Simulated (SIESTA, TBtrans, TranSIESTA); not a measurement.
# Green-function transport: Pd(111) with the stacking steps - + + -, part 4 of 4

A study of how the conductance of Pd(111) with the stacking steps - + + - changes with the level of theory. The current runs along the third cell vector; the first and last atoms are layers of the leads.

SIESTA 5.4.2, TranSIESTA 5.4.2 and TBtrans 5.4.2; PBE, numerical atomic orbitals (DZP), PseudoDojo norm-conserving files converted to PSML; other levels are named step by step (the session's first sound run).

So far, conductance (G₀): step 4 (transmission at zero bias, case PBE, DZP) 0.695; step 6 (case periodic cell) 0.691; step 8 (case basis SZP) 0.683; step 10 (case energy shift 0.02 Ry) 0.704; step 12 (case basis DZ) 0.671. Also open channels of the lead: 1.39 in steps 4, 6 and 12.

In doubt: a PseudoDojo file used here is known to give poor structures and forces, which bears on pressures, cells, forces and phonons.

### 14. The junction at zero bias: circle = 16

This step: PBE, numerical atomic orbitals (DZP), PseudoDojo norm-conserving files converted to PSML; open system by non-equilibrium Green functions (TranSIESTA 5.4.2).

Changed here: circle 16. The number of points on the complex contour sets how well the equilibrium density is summed.

DEV.fdf reads:

```
SystemLabel DEV
NumberOfAtoms 16
NumberOfSpecies 1
%block ChemicalSpeciesLabel
  1 46 Pd
%endblock ChemicalSpeciesLabel
LatticeConstant 1.0 Ang
%block LatticeVectors
  2.786001 0.000000 0.000000
  1.393000 2.412747 0.000000
  0.000000 0.000000 36.396161
%endblock LatticeVectors
AtomicCoordinatesFormat Ang
%block AtomicCoordinatesAndAtomicSpecies
  0.000000 0.000000 1.137380 1
  1.393000 0.804249 3.412140 1
  2.786001 1.608498 5.686900 1
  0.000000 0.000000 7.961660 1
  1.393000 0.804249 10.236420 1
  2.786001 1.608498 12.511180 1
  1.393000 0.804249 14.785940 1
  2.786001 1.608498 17.060700 1
  0.000000 0.000000 19.335461 1
  2.786001 1.608498 21.610221 1
  0.000000 0.000000 23.884981 1
  1.393000 0.804249 26.159741 1
  2.786001 1.608498 28.434501 1
  0.000000 0.000000 30.709261 1
  1.393000 0.804249 32.984021 1
  2.786001 1.608498 35.258781 1
%endblock AtomicCoordinatesAndAtomicSpecies
XC.Functional GGA
XC.Authors PBE
PAO.BasisSize DZP
PAO.EnergyShift 0.01 Ry
PAO.SplitNorm 0.15
Mesh.Cutoff 300 Ry
ElectronicTemperature 300 K
Spin non-polarized
MaxSCFIterations 200
SCF.MustConverge true
SCF.DM.Tolerance 0.002
SCF.H.Tolerance 0.03 eV
TS.SCF.DM.Tolerance 0.0001
TS.SCF.H.Tolerance 2.205e-04 Ry
SCF.Mixer.Method Pulay
SCF.Mixer.Weight 0.05
SCF.Mixer.History 10
WriteMullikenPop 1
%block kgrid.MonkhorstPack
  10 0 0 0.0
  0 10 0 0.0
  0 0 2 0.0
%endblock kgrid.MonkhorstPack
%block TS.Elecs
  Left
  Right
%endblock TS.Elecs
%block TS.Elec.Left
  HS ELEC.TSHS
  DM-init bulk
  chemical-potential Left
  semi-inf-direction -A3
  electrode-position 1
  bulk true
  Eta 0.0001 eV
  Out-of-core true
  tbt.Out-of-core false
%endblock TS.Elec.Left
%block TS.Elec.Right
  HS ELEC.TSHS
  DM-init bulk
  chemical-potential Right
  semi-inf-direction +A3
  electrode-position end -1
  bulk true
  Eta 0.0001 eV
  Out-of-core true
  tbt.Out-of-core false
%endblock TS.Elec.Right
%block TS.ChemPots
  Left
  Right
%endblock TS.ChemPots
%block TS.ChemPot.Left
  mu V/2
  contour.eq
    begin
      C-Left
      T-Left
    end
%endblock TS.ChemPot.Left
%block TS.Contour.C-Left
  part circle
  from -110.0 eV + V/2 to -10 kT + V/2
  points 16
  method g-legendre
%endblock TS.Contour.C-Left
%block TS.Contour.T-Left
  part tail
  from prev to inf
  points 10
  method g-fermi
%endblock TS.Contour.T-Left
%block TS.ChemPot.Right
  mu -V/2
  contour.eq
    begin
      C-Right
      T-Right
    end
%endblock TS.ChemPot.Right
%block TS.Contour.C-Right
  part circle
  from -110.0 eV - V/2 to -10 kT - V/2
  points 16
  method g-legendre
%endblock TS.Contour.C-Right
%block TS.Contour.T-Right
  part tail
  from prev to inf
  points 10
  method g-fermi
%endblock TS.Contour.T-Right
TS.Elecs.Neglect.Principal true
TS.Contours.Eq.Pole 2.5 eV
%block TS.Contours.nEq
  neq
%endblock TS.Contours.nEq
%block TS.Contour.nEq.neq
  part line
  from -|V|/2 - 5 kT to |V|/2 + 5 kT
  delta 0.02 eV
  method mid-rule
%endblock TS.Contour.nEq.neq
Diag.ParallelOverK true
SaveElectrostaticPotential true
DM.UseSaveDM true
SolutionMethod transiesta
TS.Voltage 0 eV
TS.SCF.dQ.Converge false
TS.Contours.nEq.Eta 0.005 eV
```

The run is started by

```bash
$ OMP_NUM_THREADS=1 mpirun -n 4 siesta DEV.fdf > dzp.v0.scf0.out
```

Log:

```text
[...]
initatomlists: Number of atoms, orbitals, and projectors:     16   304   288
siesta: k-grid: Number of k-points = 116
ts: Voltage                                         =    0.0000 Volts
Attempting to read DM, EDM from TSDE file... Failed...
Attempting to read DM from file... Failed...
InitMesh: MESH = 30 x 30 x 384 = 345600
[...]
iscf     Eharris(eV)        E_KS(eV)     FreeEng(eV)     dDmax    Ef(eV) dHmax(eV)
[...]
ts-scf:   73   -66581.417339   -66581.420829   -66581.420829  0.000174 -5.825554  0.001802
[...]
ts-scf:   75   -66581.426326   -66581.424806   -66581.424806  0.000109 -5.825554  0.001238
ts-q:   179.575    53.576     0.425    53.576     0.425  0.919E-03
ts-scf:   76   -66581.422305   -66581.423561   -66581.423561  0.000054 -5.825554  0.000791
[...]
SCF Convergence by DM+H criterion
max |DM_out - DM_in|         :     0.0000535211
max |H_out - H_in|      (eV) :     0.0007908060
     Q(TS) - Q(dev)          :     0.0009192536
SCF cycle converged after 76 iterations
Total charge                  [Q]  :    288.00092
Excess charge                [dQ]  :  9.19254E-04
siesta:         Total =  -58973.687023
siesta:         Fermi =      -5.825554
Job completed
```

The job ended after 6.7 min (4 MPI ranks of Arm Neoverse V1, shared host; peak memory 1.1 GiB).

The open region is not held to a fixed charge; it ends 9.2e-4 electron over neutrality, which is small.

### 15. T(E) at 0 V: circle = 16

This step: PBE, numerical atomic orbitals (DZP), PseudoDojo norm-conserving files converted to PSML; open system by non-equilibrium Green functions (TBtrans 5.4.2).

TBT.fdf reads:

```
TS.Voltage 0 eV
%block TBT.k
  18 0 0 0.0
  0 18 0 0.0
  0 0 1 0.0
%endblock TBT.k
%block TBT.Contour.line
  from -1.02 eV to 1.02 eV
  delta 0.04 eV
  method mid-rule
%endblock TBT.Contour.line
TBT.T.Bulk true
TBT.DOS.Gf true
TBT.T.Eig 0
TBT.Elecs.Eta 0.0001 eV
%include DEV.fdf
```

The run is started by

```bash
$ OMP_NUM_THREADS=1 mpirun -n 4 tbtrans TBT.fdf > dzp.v0.tbt0.out
```

Log:

```text
[set-up: chosen lines alone; mixer, timer, moment and ruler lines and repeats of a warning are left out throughout]
                           *  WELCOME TO TBtrans  *
reinit: Reading from file TBT.fdf
reinit: System Label: DEV
tbt: Number of transport k-points = 164
tbt: Electronic temperature (reference)             =  300.0000 K
tbt: No applied bias
tbt:           >> Electrodes <<
tbt: >> Left
tbt:   Chemical shift                               =    0.000000 eV
tbt:   Electronic temperature                       =  300.000000 K
[...]
tbt:   Electronic temperature                       =  300.000000 K
tbt:   Electrode self-energy imaginary Eta          =  0.1000E-03 eV
ts:              >> TBtrans contour <<
 Left principal cell is perfect!
 Right principal cell is perfect!
Region (10): [A]-device
  [ 4 -- 13 ]
  [ 1 -- 3 ]
  [ 4 -- 6 ]
  [ 14 -- 16 ]
  [ 11 -- 13 ]
Region (5): [TRI] device region
tbt: [memory] sum of electrode and sparse: 6.120 MB
tbt: Estimated file size of DEV.TBT.nc: 9.805 MB
[...]
Currents (ensure entire Fermi function window):
Left -> Right, V [V] / I [A]:  0.00000     V /  0.00000     A
Left -> Right, V [V] / P [W]:  0.00000     V /  0.00000     W
```

The job ended after 53 s (4 MPI ranks; peak memory 0.24 GiB).

One spin. Transmission against energy, zero at the Fermi level:

energy (eV), transmission and a bar from the least value:
```
   -1.000       1.25 #######################
   -0.920       1.28 #######################
   -0.880       1.29 ########################
   -0.800       1.39 ###########################
   -0.720       1.52 ##############################
   -0.640       1.50 #############################
   -0.600       1.49 #############################
   -0.520       1.39 ###########################
   -0.440       1.39 ##########################
   -0.360       1.29 ########################
   -0.320       1.28 ########################
   -0.240       1.37 ##########################
   -0.200       1.38 ##########################
   -0.160       1.28 #######################
   -0.120       1.04 #################
   -0.040       0.72 #########
    0.000       0.68 #######
    0.040       0.65 #######
    0.120       0.47 ##
    0.160       0.45 #
    0.240       0.40 
    0.320       0.43 #
    0.360       0.42 #
    0.440       0.47 ##
    0.520       0.48 ##
    0.600       0.48 ##
    0.640       0.49 ##
    0.720       0.50 ###
    0.800       0.51 ###
    0.880       0.52 ###
    0.920       0.52 ###
    1.000       0.52 ###
```

The conductance is 0.694 G0, within 0.5 % of that of the case PBE, DZP. Per area that is a resistance of 0.00125 Ω µm², or 0.622 fΩ m² once the contact resistance of the lead's 1.383 channels (thermal mean) is taken off.

### 16. Outcome

```json
{
 "conductance, PBE, DZP": "0.695 G₀",
 "conductance, periodic cell": "0.691 G₀",
 "conductance, basis SZP": "0.683 G₀",
 "conductance, energy shift 0.02 Ry": "0.704 G₀",
 "conductance, basis DZ": "0.671 G₀",
 "conductance, circle 16, no harm here": "0.694 G₀"
}
```

The conductance is 0.695 G0 by PBE, DZP and spans 0.671 (basis DZ) to 0.704 G0 (energy shift 0.02 Ry) over the 5 levels of the ladder counted here; side tests aren't counted. So the choice hardly matters here. In the case PBE, DZP the junction passes 50 % of what the lead's channels allow. Among rungs that give a conductance the cost spans 7.8 to 43 core-minutes on shared hosts, where costs within about 30 % count as alike and the number of cycles enters too; among the ladder's rungs the cheapest within 10 % of the conductance by PBE, DZP is basis SZP or basis DZ, a match at the Fermi level that need not hold over the whole curve. The geometry stands as built, unrelaxed. The transverse mesh and the energy step were not refined, so the conductance is not shown to be converged. TranSIESTA warns that the electrodes have fewer than the 20 k-points along the current that it recommends. Of the session's 19 records, 5 are not shown: repeated electrode runs and relaxations, cycles of the same form as earlier ones, some side tests of settings, or summaries that rest on unsound runs.

[Logs are printed without paths, hosts, clocks, repeated set-up lines and the standing remarks that a program may print on its own settings, such as how far it seeks lower states.]

[Hosts, paths, dates, database ids (printed as entryN), source tags and the programs' standing remarks are cut or masked in the printed files.]

[The hand estimate by Mott's formula is printed only where it lies within 25 % of the full integral.]
